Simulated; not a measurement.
## Simulated STM of Rh(111)-(√3×√3)R30°-La, hcp site

Aim: Tersoff-Hamann images and vacuum spectra of Rh(111)-(√3×√3)R30°-La, hcp site.

Method: plane-wave DFT, PBE-D3(BJ), built-in PAW, in the first sound run; inputs show where later runs differ.

**1. Set-up**

The cell holds 13 atoms: 12 Rh and 1 La. Its edges and angles: a = 4.654 Å, b = 4.654 Å, c = 26.785 Å, α = 90.0°, β = 90.0°, γ = 60.0°. Vacuum lies along c.

**2. Relaxing the slab**

The structure is relaxed first, because levels and dipoles at a surface follow the positions of the outer atoms.

input.yaml

```yaml
crystal:
  lattice:
    - [4.6540305113, 0.0, 0.0]
    - [2.3270152556, 4.0305086528, 0.0]
    - [0.0, 0.0, 26.7850160291]
  atoms:
    - { symbol: Rh, position: [0.0, 0.0, 0.3173416059] }
    - { symbol: Rh, position: [0.33333333, 0.33333333, 0.3173416059] }
    - { symbol: Rh, position: [0.66666667, 0.66666667, 0.3173416059] }
    - { symbol: Rh, position: [0.0, 0.66666667, 0.3992504993] }
    - { symbol: Rh, position: [0.33333333, 0.0, 0.3992504993] }
    - { symbol: Rh, position: [0.66666667, 0.33333333, 0.3992504993] }
    - { symbol: Rh, position: [0.0, 0.33333333, 0.4811593927] }
    - { symbol: Rh, position: [0.33333333, 0.66666667, 0.4811593927] }
    - { symbol: Rh, position: [0.66666667, 0.0, 0.4811593927] }
    - { symbol: Rh, position: [0.0, 0.0, 0.5630682861] }
    - { symbol: Rh, position: [0.33333333, 0.33333333, 0.5630682861] }
    - { symbol: Rh, position: [0.66666667, 0.66666667, 0.5630682861] }
    - { symbol: La, position: [0.6666666667, 1.0, 0.6826583941] }
kpoints:
  mp_grid: { grid: [7, 7, 1] }
hamiltonian:
  xc: pbe
  dispersion: d3bj
scf:
  occupations: { method: fermi_dirac, width: 0.1 }
  convergence: { dr2_threshold: 1.0e-08 }
efield:
  axis: 3
  dipole_correction: true
  ramp_position: 0.97
  ramp_width: 0.06
relax:
  f_tol: 0.015
  max_steps: 90
  constraints: [{ sites: [0, 1, 2, 3, 4, 5] }]
output:
  write_potential: true
  write_density: true
  volumetric_format: npy
```

The run is started by

```
$ dft run input.yaml --threads 4 --pin off --max-ram 6144MiB --backend cpu --events-out ev --progress --plain --runs-dir out
```

Numbers of over 12 decimals in the logs are rounded to 6 here.

Output:

```text
Engine: dft, aarch64-unknown-linux-gnu
Pseudopotentials: kind: paw
Pseudopotential: Rh, paw, valence charge 17, recommended cutoff 420 eV (normal), Rh.paw
Pseudopotential: La, paw, valence charge 11, recommended cutoff 420 eV (normal), La.paw
Functional definition: PBE
  parameter kappa = 0.804
  parameter beta = 0.066725
  exchange = pbe_x(kappa = kappa, mu = beta*pi^2/3)
  correlation = pbe_c(beta = beta)
Crystal: 13 atoms, lattice volume = 502.436 Å³
Basis set: ecut = 420 eV, 9875 PW (Γ), exchange–correlation on 64×64×360 points (8 copies of the dense FFT grid, shifted against one another)
Bands: 129, of which v1, the nominal top of the filled ones, is band 108 counted from 1 (107 counted from 0)
Symmetry: 6 space group operations
Space group: P31m (ITA 157), of the structure as read, at distance tolerance 7.9e-5 Å
k-points: 8 of 49 (time reversal used)
Non-local potential: Rh, projectors of the file, l = 0: 3, l = 1: 2, l = 2: 2, l = 3: 1
Non-local potential: La, projectors of the file, l = 0: 3, l = 1: 2, l = 2: 2, l = 3: 3
PAW form: soft (Blöchl's): semilocal exchange-correlation on the pseudo side does not see the compensation charge
PAW one-centre angular grid: Rh, 590 points (default); XC on 64 Gauss nodes
PAW one-centre angular grid: La, 590 points (default); XC on 64 Gauss nodes
Initial density: superposition of atomic densities (neutral atoms: chi_scale 0, normalization atom), corrected by the library's trained network
Initial wavefunctions: pseudopotential atomic-orbital guess
Functional: x = pbe(κ = 0.804, μ = 0.219515), c = pbe(β = 0.066725)
SCF iter   1: F=—  HF=-83086.997885 eV  |F-HF|=—  |Δ(HF+E_count)|=         —  Δρ=1.51e-2  dr2=2.62e1  ethr=1.77e-3  p=0.255 e·Å  D=9.17e-2 V/Å  ΔV_dip=-2.46 eV  dr2_dipole=1.58e1  V_vac-E_F(+/−)=2.61/5.07 eV  ⟨swp⟩=7.8  Hψ=4529  notcnv=0
efield: sawtooth ramp at fractional position 0.9700 (set: `efield.ramp_position`, or a place that a band, a saddle search or an elastic batch's reference lends), width 0.0600; the density the first Hamiltonian is built on has a dipole p = 0.255 e·Å; the dipole correction subtracts the counter field D = 9.17e-2 V/Å, which shifts the + side's vacuum level by -2.46 eV against the − side's; the planar-averaged density in the ramp window peaks in size at 5.4e-5 e/Å³
preconditioner: auto → LDOS  [metal: Δε(μ)=0.008 eV  Ē_g=4.215 eV  σ=0.100 eV  W_gap=0.02  n_scr=110 (ndim 8)  ℏωp=17.9 eV  f_vac=0.511  D(μ)=26.49/eV (n_scr^D=242)  β→1.0]
SCF iter   2: F=—  HF=-83086.876188 eV  |F-HF|=—  |Δ(HF+E_count)|=   1.22e-1  Δρ=1.26e-2  dr2=2.66e0  ethr=1.77e-3  p=0.246 e·Å  D=8.87e-2 V/Å  ΔV_dip=-2.38 eV  dr2_dipole=8.51e-1  V_vac-E_F(+/−)=2.82/5.20 eV  ⟨swp⟩=2.0  Hψ=1218  notcnv=0
SCF iter   3: F=—  HF=-83086.851988 eV  |F-HF|=—  |Δ(HF+E_count)|=   2.42e-2  Δρ=3.97e-3  dr2=1.79e0  ethr=1.24e-3  p=0.249 e·Å  D=8.97e-2 V/Å  ΔV_dip=-2.40 eV  dr2_dipole=9.77e-1  V_vac-E_F(+/−)=2.80/5.20 eV  ⟨swp⟩=2.1  Hψ=1058  notcnv=0
SCF iter   4: F=—  HF=-83086.835561 eV  |F-HF|=—  |Δ(HF+E_count)|=   1.64e-2  Δρ=9.95e-4  dr2=6.30e-2  ethr=8.32e-4  p=0.244 e·Å  D=8.78e-2 V/Å  ΔV_dip=-2.35 eV  dr2_dipole=2.52e-2  V_vac-E_F(+/−)=2.85/5.20 eV  ⟨swp⟩=2.0  Hψ=1051  notcnv=0
SCF iter   5: F=—  HF=-83086.834290 eV  |F-HF|=—  |Δ(HF+E_count)|=   1.27e-3  Δρ=2.74e-4  dr2=1.24e-3  ethr=2.93e-5  p=0.237 e·Å  D=8.55e-2 V/Å  ΔV_dip=-2.29 eV  dr2_dipole=7.20e-5  V_vac-E_F(+/−)=2.89/5.18 eV  ⟨swp⟩=2.0  Hψ=1330  notcnv=0
SCF iter   6: F=—  HF=-83086.834217 eV  |F-HF|=—  |Δ(HF+E_count)|=   7.38e-5  Δρ=1.15e-4  dr2=7.42e-4  ethr=5.76e-7  p=0.236 e·Å  D=8.50e-2 V/Å  ΔV_dip=-2.28 eV  dr2_dipole=3.37e-4  V_vac-E_F(+/−)=2.90/5.18 eV  ⟨swp⟩=2.1  Hψ=1623  notcnv=0
SCF iter   7: F=—  HF=-83086.834225 eV  |F-HF|=—  |Δ(HF+E_count)|=   8.88e-6  Δρ=4.11e-5  dr2=7.89e-5  ethr=3.45e-7  p=0.236 e·Å  D=8.51e-2 V/Å  ΔV_dip=-2.28 eV  dr2_dipole=2.75e-5  V_vac-E_F(+/−)=2.90/5.18 eV  ⟨swp⟩=1.0  Hψ=1032  notcnv=0
SCF iter   8: F=—  HF=-83086.834261 eV  |F-HF|=—  |Δ(HF+E_count)|=   3.51e-5  Δρ=2.19e-5  dr2=5.58e-6  ethr=3.67e-8  p=0.236 e·Å  D=8.51e-2 V/Å  ΔV_dip=-2.28 eV  dr2_dipole=1.57e-6  V_vac-E_F(+/−)=2.90/5.18 eV  ⟨swp⟩=1.8  Hψ=1218  notcnv=0
SCF iter   9: F=—  HF=-83086.834870 eV  |F-HF|=—  |Δ(HF+E_count)|=   6.09e-4  Δρ=5.49e-6  dr2=6.41e-7  ethr=2.59e-9  p=0.236 e·Å  D=8.51e-2 V/Å  ΔV_dip=-2.28 eV  dr2_dipole=1.51e-8  V_vac-E_F(+/−)=2.90/5.18 eV  ⟨swp⟩=2.0  Hψ=1605  notcnv=0
SCF iter  10: F=—  HF=-83086.834870 eV  |F-HF|=—  |Δ(HF+E_count)|=   6.97e-9  Δρ=2.75e-6  dr2=5.90e-8  ethr=2.98e-10  p=0.236 e·Å  D=8.52e-2 V/Å  ΔV_dip=-2.28 eV  dr2_dipole=8.42e-10  V_vac-E_F(+/−)=2.90/5.18 eV  ⟨swp⟩=2.0  Hψ=1552  notcnv=0
SCF iter  11: F=—  HF=-83086.834870 eV  |F-HF|=—  |Δ(HF+E_count)|=   1.48e-8  Δρ=8.89e-7  dr2=1.07e-8  ethr=4.65e-12  p=0.236 e·Å  D=8.52e-2 V/Å  ΔV_dip=-2.28 eV  dr2_dipole=2.28e-9  V_vac-E_F(+/−)=2.90/5.18 eV  ⟨swp⟩=10.0  Hψ=7970  notcnv=0
SCF iter  12: F=-83086.834870 eV  HF=-83086.834870 eV  |F-HF|=1.46e-10  |Δ(HF+E_count)|=   7.79e-9  Δρ=3.42e-7  dr2=1.54e-9  ethr=4.65e-12  p=0.236 e·Å  D=8.52e-2 V/Å  ΔV_dip=-2.28 eV  dr2_dipole=2.71e-11  V_vac-E_F(+/−)=2.90/5.18 eV  ⟨swp⟩=9.0  Hψ=6922  notcnv=0
SCF 1 converged in 12 iterations: F = -83086.834870 eV  dr2 = 1.54e-9
  greatest PAW one-centre occupation: 1.000 electrons in one spin orbital (limit 2), on the Rh atom at site 8 (counted from 0), in its partial waves of l = 0
relax step   1: F+E_penalty+E_count = -83086.83486961 eV  Δ(F+E_penalty+E_count) = +0.000e0 eV  max|allowed force component| = 2.308e0 eV/Å  Δτ_max = 0.0000 Å  (12 SCF iters, accepted)
Initial density: handed on by an earlier stage of this run
Initial wavefunctions: those handed on with the density
iter 1 solved again at ethr=5.46e-4 eV; its pass at ethr=3.10e-3 eV (dr2=1.17e0 eV) is discarded
SCF iter   1: F=—  HF=-83087.386096 eV  |F-HF|=—  |Δ(HF+E_count)|=         —  Δρ=5.05e-3  dr2=1.27e0  ethr=5.46e-4  p=0.236 e·Å  D=8.52e-2 V/Å  ΔV_dip=-2.28 eV  dr2_dipole=1.26e-1  V_vac-E_F(+/−)=2.92/5.20 eV  ⟨swp⟩=1.1  Hψ=3115  notcnv=0
efield: sawtooth ramp at fractional position 0.9700 (set: `efield.ramp_position`, or a place that a band, a saddle search or an elastic batch's reference lends), width 0.0600; the density the first Hamiltonian is built on has a dipole p = 0.236 e·Å; the dipole correction subtracts the counter field D = 8.52e-2 V/Å, which shifts the + side's vacuum level by -2.28 eV against the − side's; the planar-averaged density in the ramp window peaks in size at 1.9e-6 e/Å³
[...]
relax step   5: F+E_penalty+E_count = -83088.96332740 eV  Δ(F+E_penalty+E_count) = -4.742e-1 eV  max|allowed force component| = 1.754e0 eV/Å  Δτ_max = 0.1963 Å  (12 SCF iters, accepted)
[...]
relax step   6: F+E_penalty+E_count = -83089.17977289 eV  Δ(F+E_penalty+E_count) = -2.164e-1 eV  max|allowed force component| = 2.601e-1 eV/Å  Δτ_max = 0.1949 Å  (11 SCF iters, accepted)
[...]
relax step   7: F+E_penalty+E_count = -83089.19293474 eV  Δ(F+E_penalty+E_count) = -1.316e-2 eV  max|allowed force component| = 3.623e-1 eV/Å  Δτ_max = 0.1944 Å  (12 SCF iters, accepted)
[...]
relax step   8: F+E_penalty+E_count = -83089.23898331 eV  Δ(F+E_penalty+E_count) = -4.605e-2 eV  max|allowed force component| = 2.655e-2 eV/Å  Δτ_max = 0.0834 Å  (11 SCF iters, accepted)
SCF iter   1: F=—  HF=-83089.238475 eV  |F-HF|=—  |Δ(HF+E_count)|=         —  Δρ=1.97e-4  dr2=2.81e-4  ethr=1.52e-6  p=0.273 e·Å  D=9.85e-2 V/Å  ΔV_dip=-2.64 eV  dr2_dipole=7.98e-5  V_vac-E_F(+/−)=2.49/5.13 eV  ⟨swp⟩=2.0  Hψ=1746  notcnv=0
efield: sawtooth ramp at fractional position 0.9700 (set: `efield.ramp_position`, or a place that a band, a saddle search or an elastic batch's reference lends), width 0.0600; the density the first Hamiltonian is built on has a dipole p = 0.273 e·Å; the dipole correction subtracts the counter field D = 9.85e-2 V/Å, which shifts the + side's vacuum level by -2.64 eV against the − side's; the planar-averaged density in the ramp window peaks in size at 1.6e-6 e/Å³
preconditioner: auto → LDOS  [metal: Δε(μ)=0.025 eV  Ē_g=5.032 eV  σ=0.100 eV  W_gap=0.06  n_scr=110 (ndim 8)  ℏωp=17.9 eV  f_vac=0.563  D(μ)=19.30/eV (n_scr^D=136)  β→1.0]
SCF iter   2: F=—  HF=-83089.238486 eV  |F-HF|=—  |Δ(HF+E_count)|=   1.11e-5  Δρ=1.10e-4  dr2=6.40e-5  ethr=1.31e-7  p=0.273 e·Å  D=9.84e-2 V/Å  ΔV_dip=-2.64 eV  dr2_dipole=1.35e-6  V_vac-E_F(+/−)=2.50/5.13 eV  ⟨swp⟩=2.0  Hψ=1686  notcnv=0
SCF iter   3: F=—  HF=-83089.238449 eV  |F-HF|=—  |Δ(HF+E_count)|=   3.75e-5  Δρ=2.71e-5  dr2=5.97e-6  ethr=2.98e-8  p=0.273 e·Å  D=9.84e-2 V/Å  ΔV_dip=-2.64 eV  dr2_dipole=5.63e-8  V_vac-E_F(+/−)=2.50/5.13 eV  ⟨swp⟩=2.0  Hψ=1564  notcnv=0
SCF iter   4: F=—  HF=-83089.239050 eV  |F-HF|=—  |Δ(HF+E_count)|=   6.01e-4  Δρ=7.82e-6  dr2=7.42e-7  ethr=2.78e-9  p=0.273 e·Å  D=9.85e-2 V/Å  ΔV_dip=-2.64 eV  dr2_dipole=1.88e-7  V_vac-E_F(+/−)=2.49/5.13 eV  ⟨swp⟩=3.0  Hψ=1935  notcnv=0
SCF iter   5: F=—  HF=-83089.239050 eV  |F-HF|=—  |Δ(HF+E_count)|=   7.61e-9  Δρ=2.75e-6  dr2=8.43e-8  ethr=3.45e-10  p=0.273 e·Å  D=9.85e-2 V/Å  ΔV_dip=-2.64 eV  dr2_dipole=4.71e-8  V_vac-E_F(+/−)=2.49/5.13 eV  ⟨swp⟩=2.1  Hψ=1496  notcnv=0
SCF iter   6: F=—  HF=-83089.239050 eV  |F-HF|=—  |Δ(HF+E_count)|=   3.39e-8  Δρ=1.29e-6  dr2=3.09e-8  ethr=3.92e-11  p=0.273 e·Å  D=9.85e-2 V/Å  ΔV_dip=-2.64 eV  dr2_dipole=9.08e-9  V_vac-E_F(+/−)=2.49/5.13 eV  ⟨swp⟩=2.0  Hψ=1546  notcnv=0
SCF iter   7: F=-83089.239050 eV  HF=-83089.239050 eV  |F-HF|=1.38e-9  |Δ(HF+E_count)|=   5.05e-9  Δρ=4.36e-7  dr2=2.43e-9  ethr=4.65e-12  p=0.273 e·Å  D=9.85e-2 V/Å  ΔV_dip=-2.64 eV  dr2_dipole=8.05e-10  V_vac-E_F(+/−)=2.49/5.13 eV  ⟨swp⟩=8.5  Hψ=8035  notcnv=0
SCF 9 converged in 7 iterations: F = -83089.239050 eV  dr2 = 2.43e-9
relax step   9: F+E_penalty+E_count = -83089.23905043 eV  Δ(F+E_penalty+E_count) = -6.712e-5 eV  max|allowed force component| = 3.404e-3 eV/Å  Δτ_max = 0.0027 Å  (7 SCF iters, accepted)
NSCF: frozen V_eff on 8 k-points
the band table was solved once a step of the walk had ended and its energy, with any forces and stress, was formed, with the checks that follow a solve (4220 applications of the Hamiltonian). They found nothing against the state; the energy, forces and stress were not computed again (output.eigenvalues in the input reference)
WARN: The output density's exchange-correlation potential varies sharply where the density is thin. Do not read a vacuum level from v_tot or v_xc, or from such a field of the output density. On a cell that repeats whose density bears no net charge and no dipole along the vacuum's axis use v_es (v_loc + v_h of the components); under efield.dipole_correction with no amplitude use v_es + v_field, which holds any externa [...]
SCF converged after 7 iterations
Free energy (F): -83089.239050 eV
Harris-Foulkes:  -83089.239050 eV  (|F-HF|=1.38e-9)
Internal energy: -83088.606960 eV  (E = F + TS)
E sigma→0 (E₀):  -83088.923005 eV
Entropy (-TS):   -0.632091 eV (-48.622 meV/atom)
Fermi energy:    5.969260 eV
Dipole field:    D = 0.098503 V/Å  (p = 0.273507 e·Å, saw-weighted, corrected)
Work function:   Φ+ = 2.4938 eV   Φ− = 5.1322 eV
Levels:          The Fermi level and band energies are counted from a zero that moves with the ramp; work functions are not
--- Per-component energies (eV) ---
  E_band       = -4430.879696
  E_kinetic    = 7074.830990
  E_local      = -443520.103471  (includes V_loc(G=0)·N_el)
  E_nonlocal   = 4360.675094
  E_hartree    = 217217.132318
  E_xc         = -2798.459498
  E_vxc        = -3485.251803  (∫ρ·V_xc dr)
  E_paw        = -48464.189578  (= ΣΔE_a)
  E_vpaw       = -3323.466720  (= ΣTr[D̂ρ^β])
  E_aug_tail   = 0.010264  (compensation charges beyond the density's cutoff)
  E_efield     = 0.013471  (sawtooth field / dipole correction)
  E_vefield    = 28.183357  (∫n·V_field dr)
  E_ewald      = 183047.977881
  E_disp       = -6.494431  (pairwise vdW)
  E_smearing   = -0.632091  (= −TS)
  E_closure    = -0.000000  (closes the sum)
  Σ components = -83089.239050   (vs F -83089.239050, Δ=0.00e0)
--- Forces (eV/Å), atoms counted from 1 ---
  atom   1  Rh     0.00685347     0.00000000     0.23303876
  atom   2  Rh    -0.00342674     0.00593528     0.23303876
  atom   3  Rh    -0.00342674    -0.00593528     0.23303876
  atom   4  Rh    -0.01201321     0.02080749    -0.23281459
  atom   5  Rh     0.02402642     0.00000000    -0.23281459
  atom   6  Rh    -0.01201321    -0.02080749    -0.23281459
  atom   7  Rh    -0.00000000     0.00000000     0.00008088
  atom   8  Rh     0.00000000     0.00000000     0.00008088
  atom   9  Rh     0.00000000     0.00000000    -0.00274618
  atom  10  Rh     0.00340412     0.00000000     0.00146910
  atom  11  Rh    -0.00170206     0.00294805     0.00146910
  atom  12  Rh    -0.00170206    -0.00294805     0.00146910
  atom  13  La     0.00000000    -0.00000000    -0.00246606
  max |Σ_I F_I| component: 2.93e-5 eV/Å
--- Band table (eV; the first three rows and the last of 8) ---
  k-point 0: bands = [... 104 lower, 5.3780, 5.3780, 5.8338, 5.8338, 6.0170, 6.0170, 6.1612, 6.1994, ... 17 higher]
  k-point 1: bands = [... 104 lower, 5.3176, 5.4499, 5.4847, 5.8337, 5.9179, 6.0227, 6.1683, 6.2101, ... 17 higher]
  k-point 2: bands = [... 104 lower, 5.4555, 5.7335, 5.8281, 5.8810, 6.0878, 6.1745, 6.2353, 6.3784, ... 17 higher]
  k-point 7: bands = [... 104 lower, 5.7281, 5.7342, 5.8285, 5.9580, 5.9845, 6.0282, 6.1343, 6.3470, ... 17 higher]
--- Relaxed structure (9 steps of the walk, 9 accepted, 0 SCFs on fresh bases) ---
  F+E_penalty+E_count = -83089.23905043 eV   max|allowed force component| = 3.404e-3 eV/Å
  atoms:
    - { symbol: Rh, position: [-1.666666727705691e-9, 0.0, 0.317342] }
    - { symbol: Rh, position: [0.333333, 0.333333, 0.317342] }
    - { symbol: Rh, position: [0.666667, 0.666667, 0.317342] }
    - { symbol: Rh, position: [5.551115123125783e-17, 0.666667, 0.399250] }
    - { symbol: Rh, position: [0.333333, 0, 0.399250] }
    - { symbol: Rh, position: [0.666667, 0.333333, 0.399250] }
    - { symbol: Rh, position: [0.0, 0.333333, 0.479651] }
    - { symbol: Rh, position: [0.333333, 0.666667, 0.479651] }
    - { symbol: Rh, position: [0.666667, 0, 0.480302] }
    - { symbol: Rh, position: [0.011838, -3.089233837853227e-19, 0.563720] }
    - { symbol: Rh, position: [0.321495, 0.345171, 0.563720] }
    - { symbol: Rh, position: [0.666667, 0.654829, 0.563720] }
    - { symbol: La, position: [0.666667, 1.0, 0.641732] }
```

The job ended after 2.9 min (4 threads of Arm Neoverse V2, shared host; peak memory 1.6 GiB).

Relaxation path:

```csv
step,energy less that of the first step (eV),largest force component (eV/Å)
1,0.0000,2.3083
2,-0.5163,2.5646
3,-1.1096,2.7311
4,-1.6542,2.5609
5,-2.1285,1.7538
6,-2.3449,0.2601
7,-2.3581,0.3623
8,-2.4041,0.0266
9,-2.4042,0.0034
```

The run keeps the 6 symmetry operations that it works with, so distortions that break them were not tested.

The atoms that moved most (Å):

```csv
atom,dx,dy,dz,length
La13,0.000,0.000,-1.096,1.096
Rh12,-0.028,-0.048,0.017,0.058
Rh11,-0.028,0.048,0.017,0.058
Rh10,0.055,0.000,0.017,0.058
Rh7,0.000,0.000,-0.040,0.040
Rh8,0.000,0.000,-0.040,0.040
Rh9,0.000,0.000,-0.023,0.023
```

Final coordinates:

```cif
data_structure
_symmetry_space_group_name_H-M 'P 1'
_symmetry_Int_Tables_number 1
_cell_length_a 4.6540
_cell_length_b 4.6540
_cell_length_c 26.7850
_cell_angle_alpha 90.000
_cell_angle_beta 90.000
_cell_angle_gamma 60.000
_cell_volume 502.44
loop_
_atom_site_label
_atom_site_type_symbol
_atom_site_fract_x
_atom_site_fract_y
_atom_site_fract_z
_atom_site_occupancy
Rh1 Rh 0.00000 0.00000 0.31734 1
Rh2 Rh 0.33333 0.33333 0.31734 1
Rh3 Rh 0.66667 0.66667 0.31734 1
Rh4 Rh 0.00000 0.66667 0.39925 1
Rh5 Rh 0.33333 0.00000 0.39925 1
Rh6 Rh 0.66667 0.33333 0.39925 1
Rh7 Rh 0.00000 0.33333 0.47965 1
Rh8 Rh 0.33333 0.66667 0.47965 1
Rh9 Rh 0.66667 0.00000 0.48030 1
Rh10 Rh 0.01184 0.00000 0.56372 1
Rh11 Rh 0.32150 0.34517 0.56372 1
Rh12 Rh 0.66667 0.65483 0.56372 1
La13 La 0.66667 0.00000 0.64173 1
```

Numbers from this step:

| Quantity | Value |
| --- | --- |
| energy at zero smearing | -83088.9230 eV |
| work function, upper face | 2.494 eV |
| work function, lower face | 5.132 eV |
| dipole along the normal | 0.2735 e·Å |
| step between the vacuum levels | -2.638 eV |

The relaxation took 9 steps and lowered the energy by 2.4 eV; the largest force on the free atoms ends at 0.0034 eV/Å.

The work function of the upper face is 2.49 eV.

[end of part 1 of 3]

[Logs are printed without paths, hosts, clocks, repeated set-up lines and the standing remarks that a program may print on its own settings, such as how far it seeks lower states.]

[Hosts, paths, dates, database ids (printed as entryN), source tags and the programs' standing remarks are cut or masked in the printed files.]
